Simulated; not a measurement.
Entries from a set of simulations; values are calculated unless marked as measured.

### Ge in Cu(100), 2x2: scattering by a point defect

The cell holds 56 atoms: 55 Cu and 1 Ge. Cell: a = 5.112 Å, b = 5.112 Å, c = 25.305 Å, α = 90.0°, β = 90.0°, γ = 90.0°. It derives from Cu. Regions: lead, 32 atoms (32 Cu); scattering region, 24 atoms (23 Cu and 1 Ge). The structure is stacked along c, and the current runs across the ab planes.

| Property | Result |
| --- | --- |
| method | plane-wave DFT, PBE, PAW files; relaxation with the lead's layers held; PAW set soft_1 (and 2 further levels or steps) |
| program | unnamed code |
| settings of one run | cutoff 420 eV, 4×4×1 k-mesh, Fermi-Dirac occupations, smearing width 0.1 eV, face Cu(100), defect Ge, site substitutional, lateral cell 2x2, PAW set soft 1 |
| cost | 3 runs, 9.3 min in all on 4 threads of Intel Xeon Platinum 8488C (Sapphire Rapids), shared host (the runs of this entry) |
| notes | This run has no spin polarisation although its electron count is odd. The program’s warnings: symmetry narrowed by constraints. |
| share of channels that pass, rigid | 0.850 |
| area resistance, rigid | 0.167 fΩ m² |
| resistivity per at.% from the area resistance, times 3/4, rigid | 2.77 µΩ cm |
| share of channels that pass, relaxed | 0.793 |
| area resistance, relaxed | 0.240 fΩ m² |
| resistivity per at.% from the area resistance, times 3/4, relaxed | 3.99 µΩ cm |

The plane of defects adds 0.24 fΩ m². Scaled to one atomic per cent that is 5.3 µΩ cm as it stands and 4.0 with the factor 3/4 for isotropic scattering on a spherical Fermi surface; with the reflection in place of the resistance taken as linear in the density it would be 3.2. These are rough estimates of the dilute value, not bounds. One Ge in each 2x2 cell reflects 21 % of the lead's channels.

[Hosts, paths, dates, database ids (printed as entryN), source tags and the programs' standing remarks are cut or masked in the printed files.]
